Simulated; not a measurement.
## YCl3 bilayer (AB) in a perpendicular field

What dipole does a perpendicular field induce in the YCl3 bilayer (AB), and does the gap follow? A positive field points along +c.

Main program and level: unnamed code; plane-wave DFT, r2SCAN-D4, built-in PAW.

Most raw output is cut from this account.

## Step 1: The starting structure

The cell holds 16 atoms: 12 Cl and 4 Y. Its edges and angles: a = 7.168 Å, b = 7.168 Å, c = 50.237 Å, α = 90.0°, β = 90.0°, γ = 120.0°. Regions: layer 1: YCl3, 8 atoms (6 Cl and 2 Y); layer 2: YCl3, 8 atoms (6 Cl and 2 Y). Vacuum lies along c.

Coordinates:

```xyz
16
Lattice="7.1675 0.0000 0.0000 -3.5838 6.2072 0.0000 0.0000 0.0000 50.2368" Properties=species:S:1:pos:R:3
Cl    4.5872    0.0000   20.3000
Cl   -2.2936    3.9726   20.3000
Cl    1.2901    2.2346   20.3000
Y     0.0000    4.1382   21.9342
Y     3.5838    2.0691   21.9342
Cl    2.5803    0.0000   23.5684
Cl   -1.2902    2.2346   23.5684
Cl    2.2936    3.9726   23.5684
Cl    1.0035    2.0691   26.6684
Cl    1.2902    6.0417   26.6684
Cl   -2.2936    4.3037   26.6684
Y     0.0000    0.0000   28.3026
Y     0.0000    4.1382   28.3026
Cl   -1.0034    2.0691   29.9368
Cl    2.2936    4.3037   29.9368
Cl   -1.2901    6.0417   29.9368
```

## Step 2: Relaxing the slab

The starting cell is a guess, so the in-plane lattice and the atoms are relaxed first, with the slab cut off from its images along the normal.

Contents of input.yaml:

```yaml
crystal:
  lattice:
    - [7.1675, 0.0, 0.0]
    - [-3.58375, 6.2072370816, 0.0]
    - [0.0, 0.0, 50.2367599991]
  atoms:
    - { symbol: Cl, position: [0.64, 0.0, 0.4040865693] }
    - { symbol: Cl, position: [0.0, 0.64, 0.4040865693] }
    - { symbol: Cl, position: [0.36, 0.36, 0.4040865693] }
    - { symbol: "Y", position: [0.3333333333, 0.6666666667, 0.4366163343] }
    - { symbol: "Y", position: [0.6666666667, 0.3333333333, 0.4366163343] }
    - { symbol: Cl, position: [0.36, 0.0, 0.4691460994] }
    - { symbol: Cl, position: [0.0, 0.36, 0.4691460994] }
    - { symbol: Cl, position: [0.64, 0.64, 0.4691460994] }
    - { symbol: Cl, position: [0.3066666667, 0.3333333333, 0.5308539006] }
    - { symbol: Cl, position: [0.6666666667, 0.9733333333, 0.5308539006] }
    - { symbol: Cl, position: [0.0266666667, 0.6933333333, 0.5308539006] }
    - { symbol: "Y", position: [0.0, 0.0, 0.5633836657] }
    - { symbol: "Y", position: [0.3333333333, 0.6666666667, 0.5633836657] }
    - { symbol: Cl, position: [0.0266666667, 0.3333333333, 0.5959134307] }
    - { symbol: Cl, position: [0.6666666667, 0.6933333333, 0.5959134307] }
    - { symbol: Cl, position: [0.3066666667, 0.9733333333, 0.5959134307] }
  periodic: [true, true, false]
kpoints:
  mp_grid: { grid: [6, 6, 1] }
hamiltonian:
  xc: r2scan
  dispersion: d4
scf:
  occupations: { method: fermi_dirac, width: 0.05 }
  convergence: { dr2_threshold: 1.0e-09 }
relax:
  f_tol: 0.004
  max_steps: 90
  cell: {}
output:
  write_potential: true
  write_density: true
  volumetric_format: npy
```

Command:

```sh
$ dft run input.yaml --threads 4 --pin off --max-ram 12288MiB --backend cpu --events-out ev --progress --plain --runs-dir out
```

It took 16 min on 4 threads of Arm Neoverse N1, shared host; peak memory 8.8 GiB; 63 min of CPU time.

Step by step:

| step | energy less that of the first step (eV) | largest force component (eV/Å) | volume (Å³) |
| --- | --- | --- | --- |
| 1 | 0.0000 | 1.2145 | 2235.05 |
| 2 | -2.1503 | 0.0480 | 2178.75 |
| 3 | -2.2841 | 0.0458 | 2101.15 |
| 4 | -2.3009 | 0.0271 | 2066.26 |
| 5 | -2.3068 | 0.0110 | 2057.26 |
| 6 | -2.3072 | 0.0053 | 2055.80 |
| 7 | -2.3072 | 0.0059 | 2055.50 |
| 8 | -2.3072 | 0.0048 | 2055.56 |
| 9 | -2.3073 | 0.0001 | 2055.57 |
| 10* | -2.3027 | 0.0001 | 2055.57 |

Relaxation steps marked * repeat the geometry before them on a plane-wave basis chosen anew for their cell, so energy and pressure can jump there.

Forces are held to the 6 operations that the run works with; a distortion that breaks them can't arise in this run.

| cell as run | before | after | change |
| --- | --- | --- | --- |
| a (Å) | 7.168 | 6.874 | -4.1 % |
| b (Å) | 7.168 | 6.874 | -4.1 % |

The atoms that moved most (Å, along periodic axes as changes of fractional coordinates times the final cell, across vacuum about the mean position):

| atom | dx | dy | dz | length |
| --- | --- | --- | --- | --- |
| Cl15 | -0.017 | 0.031 | -0.321 | 0.323 |
| Cl2 | 0.017 | -0.031 | 0.321 | 0.323 |
| Cl16 | -0.018 | -0.030 | -0.321 | 0.323 |
| Cl3 | 0.018 | 0.030 | 0.321 | 0.323 |
| Cl1 | -0.035 | 0.000 | 0.321 | 0.323 |
| Cl14 | 0.035 | 0.000 | -0.321 | 0.323 |
| Y12 | 0.000 | 0.000 | -0.170 | 0.170 |
| Y5 | 0.000 | 0.000 | 0.170 | 0.170 |

The relaxed structure:

```xyz
16
Lattice="6.8737 0.0000 0.0000 -3.4368 5.9528 0.0000 0.0000 0.0000 50.2368" Properties=species:S:1:pos:R:3
Cl    4.3638    0.0003   20.6210
Cl   -2.1821    3.7791   20.6210
Cl    1.2551    2.1735   20.6210
Y     0.0000    3.9685   22.1017
Y     3.4368    1.9843   22.1042
Cl    2.4926    0.0003   23.5760
Cl   -1.2466    2.1585   23.5760
Cl    2.1908    3.7940   23.5760
Cl    0.9442    1.9840   26.6608
Cl    1.2466    5.7785   26.6608
Cl   -2.1908    4.1431   26.6608
Y     0.0000    0.0000   28.1325
Y     0.0000    3.9685   28.1350
Cl   -0.9270    1.9840   29.6158
Cl    2.1821    4.1580   29.6158
Cl   -1.2551    5.7636   29.6158
```

Numbers from this step:

* gap on the k-mesh: 5.473 eV

The lattice constant a goes from 7.168 to 6.874 Å.

## Step 3: Atoms held, field 0

A sawtooth potential applies the field, turning back in the middle of the vacuum. With the dipole correction the typed value is the field outside the slab. The induced dipole is small, so the SCF threshold is tight.

The cell differs from the one that the last finished run ended in (c 50.237 → 26.995 Å).

Contents of input.yaml:

```yaml
crystal:
  lattice:
    - [6.8736903431, 0.0, 0.0]
    - [-3.4368451715, 5.9527904548, 0.0]
    - [0.0, 0.0, 26.9947934641]
  atoms:
    - { symbol: Cl, position: [0.6348824449, 4.31791e-05, 0.333397624] }
    - { symbol: Cl, position: [-4.31791e-05, 0.6348392658, 0.333397624] }
    - { symbol: Cl, position: [0.3651607342, 0.3651175551, 0.333397624] }
    - { symbol: "Y", position: [0.3333333333, 0.6666666667, 0.388250805] }
    - { symbol: "Y", position: [0.6666666667, 0.3333333333, 0.3883434029] }
    - { symbol: Cl, position: [0.3626571801, 5.15324e-05, 0.4428625161] }
    - { symbol: Cl, position: [-5.15324e-05, 0.3626056477, 0.4428625161] }
    - { symbol: Cl, position: [0.6373943523, 0.6373428199, 0.4428625161] }
    - { symbol: Cl, position: [0.3040094866, 0.3332818009, 0.5571374839] }
    - { symbol: Cl, position: [0.6667181991, 0.9707276857, 0.5571374839] }
    - { symbol: Cl, position: [0.0292723143, 0.6959905134, 0.5571374839] }
    - { symbol: "Y", position: [0.0, 0.0, 0.6116565971] }
    - { symbol: "Y", position: [0.3333333333, 0.6666666667, 0.611749195] }
    - { symbol: Cl, position: [0.0317842217, 0.3332901542, 0.666602376] }
    - { symbol: Cl, position: [0.6667098458, 0.6984940675, 0.666602376] }
    - { symbol: Cl, position: [0.3015059325, 0.9682157783, 0.666602376] }
kpoints:
  mp_grid: { grid: [6, 6, 1] }
  band_path:
    path: [[0, 0, 0], [0.5, 0, 0], [0.33333333, 0.33333333, 0], [0, 0, 0]]
    npoints: 16
hamiltonian:
  xc: r2scan
  dispersion: d4
scf:
  occupations: { method: fermi_dirac, width: 0.05 }
  convergence: { dr2_threshold: 1.0e-10 }
efield:
  axis: 3
  dipole_correction: true
  ramp_position: 0.97
  ramp_width: 0.06
  amplitude: 0
output:
  dos: { projected: true, e_range: [-6, 5] }
  bader: true
  write_potential: true
  write_density: true
  volumetric_format: npy
  elf: true
```

It took 5.1 min on 4 threads; peak memory 6.3 GiB.

Numbers from this step:

| Quantity | Value |
| --- | --- |
| dipole along the normal | 2.91e-7 e·Å |
| gap along the path | 5.469 eV |
| smallest direct gap along the path | 5.532 eV |
| ionisation energy, upper face | 8.679 eV |
| electron affinity, upper face | 3.210 eV |
| gap, the smaller of path and mesh | 5.469 eV |

Running mean over a fixed 2.6 Å (it still follows the layers) of the planar mean; the ramp of the sawtooth is left out. The electron's electrostatic potential energy less the Fermi level by z:

| z (Å) | electron's electrostatic potential energy less the Fermi level (eV) |
| --- | --- |
| 3.5 | 5.93 |
| 4.0 | 5.93 |
| 4.5 | 5.93 |
| 5.0 | 5.93 |
| 5.5 | 5.93 |
| 6.0 | 5.92 |
| 6.5 | 5.87 |
| 7.0 | 5.59 |
| 7.5 | 4.39 |
| 8.0 | 2.49 |
| 8.5 | 0.779 |
| 9.0 | -1.05 |
| 9.5 | -2.98 |
| 10.0 | -3.72 |
| 10.5 | -3.64 |
| 11.0 | -3.73 |
| 11.5 | -2.89 |
| 12.0 | -0.925 |
| 12.5 | 0.841 |
| 13.0 | 2.35 |
| 13.5 | 3.14 |
| 14.0 | 2.33 |
| 14.5 | 0.825 |
| 15.0 | -0.947 |
| 15.5 | -2.90 |
| 16.0 | -3.73 |
| 16.5 | -3.64 |
| 17.0 | -3.72 |
| 17.5 | -2.96 |
| 18.0 | -1.03 |
| 18.5 | 0.795 |
| 19.0 | 2.51 |
| 19.5 | 4.41 |
| 20.0 | 5.60 |
| 20.5 | 5.87 |
| 21.0 | 5.92 |
| 21.5 | 5.93 |
| 22.0 | 5.93 |
| 22.5 | 5.93 |
| 23.0 | 5.93 |
| 23.5 | 5.93 |

The density of states has structure finer than the step of the table below, so its rows give means over 0.5 eV, whole bins alone (the curve runs from -6 to 4.7 eV). Peaks (eV: height): -4.29: 74.9, -4.15: 98.6, -3.60: 57.7, -3.16: 58.8, -2.99: 58.3, -2.94: 97.7, -2.86: 137.

The density of states by energy, zero at the Fermi level of the run, which the smearing sets inside the gap; means over each step:

| energy (eV) | density of states (states/eV a cell) |
| --- | --- |
| -5.5 | 0 |
| -5.0 | 10.1 |
| -4.5 | 32.0 |
| -4.0 | 27.3 |
| -3.5 | 24.2 |
| -3.0 | 48.6 |
| -2.5 | 0.223 |
| -2.0 | 0 |
| -1.5 | 0 |
| -1.0 | 0 |
| -0.5 | 0 |
| 0.0 | 0 |
| 0.5 | 0 |
| 1.0 | 0 |
| 1.5 | 0 |
| 2.0 | 0 |
| 2.5 | 0.871 |
| 3.0 | 21.9 |
| 3.5 | 13.3 |
| 4.0 | 12.0 |

Projected DOS per atom over height of the atomic layer and energy from the Fermi level. Layers: Cl3 Y2 Cl3 Cl3 Y2 Cl3 from below.

Ten even steps from '_' (0.00 states/eV) to '@' (4.29 states/eV), each cell a mean:
```
____________
__**____**__
__##____##__
__@@____@@__
____________
____________
____________
____________
____________
____________
____________
____________
____________
____________
____________
**__****__**
**__++++__**
--..----..--
**--****--**
::..----..::
____________
____________
```
Columns: height of the atomic layer (Å) from 9 to 18.0 (not evenly spaced); rows upwards: energy from the Fermi level (eV) from -5.96 to 4.66.

Electronic bands along the path, in eV, zero at the Fermi level of the run, which the smearing sets inside the gap:

| point | band 61 | band 62 | band 63 | band 64 | band 65 | band 66 | band 67 | band 68 |
| --- | --- | --- | --- | --- | --- | --- | --- | --- |
| Γ | -2.87 | -2.84 | -2.84 | -2.82 | 3.24 | 3.24 | 3.31 | 3.31 |
| halfway | -2.88 | -2.87 | -2.86 | -2.75 | 2.94 | 2.97 | 3.03 | 3.05 |
| M | -2.84 | -2.84 | -2.81 | -2.81 | 2.72 | 2.75 | 2.92 | 2.95 |
| halfway | -2.89 | -2.86 | -2.85 | -2.81 | 2.73 | 2.77 | 2.83 | 2.86 |
| K | -2.92 | -2.85 | -2.85 | -2.83 | 2.73 | 2.77 | 2.77 | 2.80 |
| halfway | -2.94 | -2.88 | -2.86 | -2.75 | 2.92 | 2.95 | 2.95 | 2.97 |
| Γ | -2.87 | -2.84 | -2.84 | -2.82 | 3.24 | 3.24 | 3.31 | 3.31 |

ELF in the ca plane at fractional y = 0.667, with atoms of Cl and Y within 0.2 Å of it. It is the smooth field of the valence electrons, not physical close to the nuclei.

Ten even steps from '0' (0.00) to '9' (0.89), each cell a mean:
```
00000000000000136899899851000000069998997300
00000000000000024799999720011100037999985100
00000000000000002468886300366641003788852014
00000000000000000123432004799986100234310158
00000000000000000000000027999998500000000489
00000000000000000000000048986899610000001589
00000000000000000000000037986799600000001589
00000000000000000000000015899998400000000279
00000000000000000000000012479986200000001125
00000000000000000000002676325653000000037752
00000000000000000000016999820110000000289996
00000000000000000000028967950000000000597698
00000000000000000000018978940000000000498798
00000000000000000123314899610000001332168984
00000000000000002478863243100000014788523420
00000000000000024799998410000000037999973000
00000000000000136899889840000000069987997200
00000000000000136998579861000000179975898400
```
Columns run along c (16.0 Å, from fractional 0.06 to 0.66 of the cell), rows up along a (6.9 Å). Atoms in or near the plane, at fractional coordinates: Cl at (0.33, 0.00), Y at (0.39, 0.33), Cl at (0.44, 0.64), Cl at (0.56, 0.03), Y at (0.61, 0.33).

Valence density in the ca plane at fractional y = 0.667, with atoms of Cl and Y within 0.2 Å of it. It is the smooth field of the valence electrons, not physical close to the nuclei.

Ten even steps from '0' (0.0 e/Å³) to '9' (3.5 e/Å³), each cell a mean:
```
01344410000000000024443100000000000000000000
00122100000000000002221000000000000000000000
00000000000000000000000000000000000000000000
00000000000111000000000000011100000000000000
00000000002443100000000000134320000000000000
00000000013434200000000000243341000000000000
00000000013424200000000000243341000000000000
00000000012443100000000000134420000000000000
00000000001111000000000000012100000000000000
00000012320000000000000132100000000000000000
00000047862000000000001587410000000000000000
00000169983000000000003899610000000000000000
00000159972000000000002799510000000000000000
00000025531000000000001355200000000000000000
00001111100000000000110111000000000000000000
00123210000000000002331000000000000000000000
01344420000000000024443100000000000000000000
01432420000000000024234100000000000000000000
```
Columns run along c (16.0 Å, from fractional 0.29 to 0.88 of the cell), rows up along a (6.9 Å). Atoms in or near the plane, at fractional coordinates: Cl at (0.33, 0.00), Y at (0.39, 0.33), Cl at (0.44, 0.64), Cl at (0.56, 0.03), Y at (0.61, 0.33), Cl at (0.67, 0.67).

Electrostatic potential energy in the ca plane at fractional y = 0.667, with atoms of Cl and Y within 0.2 Å of it. With pseudopotentials it is smooth inside the atoms' cores, unlike the true potential.

Values in eV, 10 rows by 16 columns, each cell a mean:
```
  4   4   4   4   4   4  -3 -31  -4   2   3   4  -2 -32  -5   2
  4   4   4   4   4   4   3   0   2   2   1   3   3   0   1   2
  4   4   4   4   4   4   4   3   2  -4 -30  -1   4   3   2  -3
  4   4   4   4   4   4   4   3   2 -11 -49  -7   4   3   2 -10
  4   4   4   4   4   4   4   2  -4  -6 -16   1   4   2  -4  -6
  4   4   4   4   4   4   3  -2 -28 -27  -2   3   3  -1 -27 -28
  4   4   4   4   4   4   3  -4 -45 -44  -4   3   3  -4 -44 -45
  4   4   4   4   4   4   3  -2 -30 -29  -1   3   3  -2 -28 -30
  4   4   4   4   4   4   1 -15  -6  -4   2   4   1 -15  -6  -4
  4   4   4   4   4   4  -8 -49  -9   1   3   4  -6 -49 -11   1
```
Columns run along c (16.0 Å, from fractional 0.06 to 0.66 of the cell; values clipped at the 3rd and 97th percentile), rows up along a (6.9 Å). Atoms in or near the plane, at fractional coordinates: Cl at (0.33, 0.00), Y at (0.39, 0.33), Cl at (0.44, 0.64), Cl at (0.56, 0.03), Y at (0.61, 0.33).

The gap is 5.47 eV, with the valence edge 8.68 eV and the conduction edge 3.21 eV under the upper vacuum level.

## Step 4: Single point, field 0.1 V/Å

Edit input.yaml of step 3 so:

```diff
@@ -36,8 +36,6 @@
   dipole_correction: true
-  ramp_position: 0.97
-  ramp_width: 0.06
-  amplitude: 0
+  ramp_position: 0.9526
+  ramp_width: 0.0948
+  amplitude: 0.1
 output:
-  dos: { projected: true, e_range: [-6, 5] }
-  bader: true
   write_potential: true
@@ -45,2 +43 @@
   volumetric_format: npy
-  elf: true
```

Elapsed: 4.6 min, on 4 threads; peak memory 6 GiB; 18 min of CPU time.

The dipole is 0.168 e·Å, and the gap 5.305 eV.

## Step 5: Single point, field -0.1 V/Å

Edit input.yaml of step 4 so:

```diff
@@ -38,3 +38,3 @@
   ramp_width: 0.0948
-  amplitude: 0.1
+  amplitude: -0.1
 output:
```

Elapsed: 4.6 min, on 4 threads; peak memory 6 GiB.

The dipole is -0.168 e·Å, and the gap 5.305 eV.

## Step 6: Atoms held, field 0.2 V/Å

Edit input.yaml of step 5 so:

```diff
@@ -38,3 +38,3 @@
   ramp_width: 0.0948
-  amplitude: -0.1
+  amplitude: 0.2
 output:
```

The job ended after 4.8 min (4 threads; peak memory 6 GiB; 19 min of CPU time).

The dipole is 0.336 e·Å, and the gap 5.078 eV.

## Step 7: Atoms held, field -0.2 V/Å

Edit input.yaml of step 6 so:

```diff
@@ -38,3 +38,3 @@
   ramp_width: 0.0948
-  amplitude: 0.2
+  amplitude: -0.2
 output:
```

The job ended after 4.8 min (4 threads; peak memory 6 GiB).

The dipole is -0.336 e·Å, and the gap 5.078 eV.

## Step 8: Atoms held, field 0.35 V/Å

Edit input.yaml of step 7 so:

```diff
@@ -36,6 +36,8 @@
   dipole_correction: true
-  ramp_position: 0.9526
-  ramp_width: 0.0948
-  amplitude: -0.2
+  ramp_position: 0.9309
+  ramp_width: 0.1382
+  amplitude: 0.35
 output:
+  dos: { projected: true, e_range: [-6, 5] }
+  bader: true
   write_potential: true
@@ -43 +45,2 @@
   volumetric_format: npy
+  elf: true
```

The job ended after 5.6 min (4 threads; peak memory 6.3 GiB; 22 min of CPU time).

The dipole is 0.587 e·Å, and the gap 4.704 eV.

## Step 9: Response, atoms held

This step: plane-wave DFT, r2SCAN-D4, built-in PAW; response to a field along the normal, atoms held.

The dipoles give the slope, and the difference of two potentials shows where the field is screened.

Numbers from this step:

```yaml
equivalent_conductor_thickness_p_eps_0ae: 7.419 Å
distance_between_the_outer_atoms: 8.995 Å
```

The dipole of the cell by applied field:

| applied field (V/Å) | dipole of the cell (e·Å) |
| --- | --- |
| -0.200 | -0.336 |
| -0.100 | -0.168 |
| 0.000 | 0 |
| 0.100 | 0.168 |
| 0.200 | 0.336 |
| 0.350 | 0.587 |

Local field over the applied field, running mean. From the potentials at -0.1 and 0.1 V/Å; running mean over 2.5 Å. Local field over applied field against z:

| z (Å) | local field over applied field |
| --- | --- |
| 4.5 | 1.000 |
| 5.0 | 0.999 |
| 5.5 | 0.997 |
| 6.0 | 0.989 |
| 6.5 | 0.962 |
| 7.0 | 0.891 |
| 7.5 | 0.765 |
| 8.0 | 0.612 |
| 8.5 | 0.462 |
| 9.0 | 0.350 |
| 9.5 | 0.292 |
| 10.0 | 0.277 |
| 10.5 | 0.276 |
| 11.0 | 0.280 |
| 11.5 | 0.298 |
| 12.0 | 0.357 |
| 12.5 | 0.451 |
| 13.0 | 0.537 |
| 13.5 | 0.570 |
| 14.0 | 0.537 |
| 14.5 | 0.450 |
| 15.0 | 0.356 |
| 15.5 | 0.298 |
| 16.0 | 0.280 |
| 16.5 | 0.276 |
| 17.0 | 0.277 |
| 17.5 | 0.292 |
| 18.0 | 0.351 |
| 18.5 | 0.464 |
| 19.0 | 0.613 |
| 19.5 | 0.767 |
| 20.0 | 0.892 |
| 20.5 | 0.962 |
| 21.0 | 0.989 |
| 21.5 | 0.997 |
| 22.0 | 0.999 |
| 22.5 | 1.000 |

Electrons, planar mean, per unit field. Induced electron density against z:

z (Å), induced electron density (e/Å³ per V/Å) and a bar from the least value:
```
      4.5    0.00000 ###############
      5.0    0.00000 ###############
      5.5    0.00001 ###############
      6.0    0.00004 ###############
      6.5    0.00015 ################
      7.0    0.00054 ##################
      7.5    0.00161 ######################
      8.0    0.00321 ##############################
      8.5    0.00262 ###########################
      9.0    0.00071 ##################
      9.5   -0.00055 ############
     10.0   -0.00120 #########
     10.5    0.00006 ###############
     11.0    0.00121 #####################
     11.5    0.00039 #################
     12.0   -0.00086 ###########
     12.5   -0.00275 ##
     13.0   -0.00255 ###
     13.5    0.00001 ###############
     14.0    0.00257 ###########################
     14.5    0.00273 ############################
     15.0    0.00084 ###################
     15.5   -0.00040 #############
     16.0   -0.00120 #########
     16.5   -0.00005 ###############
     17.0    0.00121 #####################
     17.5    0.00053 #################
     18.0   -0.00073 ############
     18.5   -0.00264 ###
     19.0   -0.00320 
     19.5   -0.00159 ########
     20.0   -0.00054 ############
     20.5   -0.00015 ##############
     21.0   -0.00004 ###############
     21.5   -0.00001 ###############
     22.0    0.00000 ###############
     22.5    0.00000 ###############
```

The smaller of the gaps on the path and on the k-mesh, counted as 0 under 0.03 eV; in a wide-gap layer a fall can come from a state in the tilted vacuum. Table of gap by applied field:

| applied field (V/Å) | gap (eV) |
| --- | --- |
| -0.200 | 5.08 |
| -0.100 | 5.31 |
| 0.000 | 5.47 |
| 0.100 | 5.31 |
| 0.200 | 5.08 |
| 0.350 | 4.70 |

By hand: between -0.1 and 0.1 V/Å the dipole changes by 0.3355 e·Å, a slope of 1.678 e·Å²/V. A perfect conductor of thickness t has p = ε₀AEt, so t = 180.95 × 1.678 / 40.918 = 7.42 Å (e/ε₀ = 180.95 V·Å, A in Å²).

The induced dipole is that of a conductor 7.42 Å thick.

(Part 1 of 2 ends here.)

[Logs are printed without paths, hosts, clocks, repeated set-up lines and the standing remarks that a program may print on its own settings, such as how far it seeks lower states.]

[Hosts, paths, dates, database ids (printed as entryN), source tags and the programs' standing remarks are cut or masked in the printed files.]

[Maps of the electrostatic potential energy from the program leave out the sawtooth potential of an applied field or a dipole correction, so their vacuum need not be flat; planar profiles and work functions include it.]
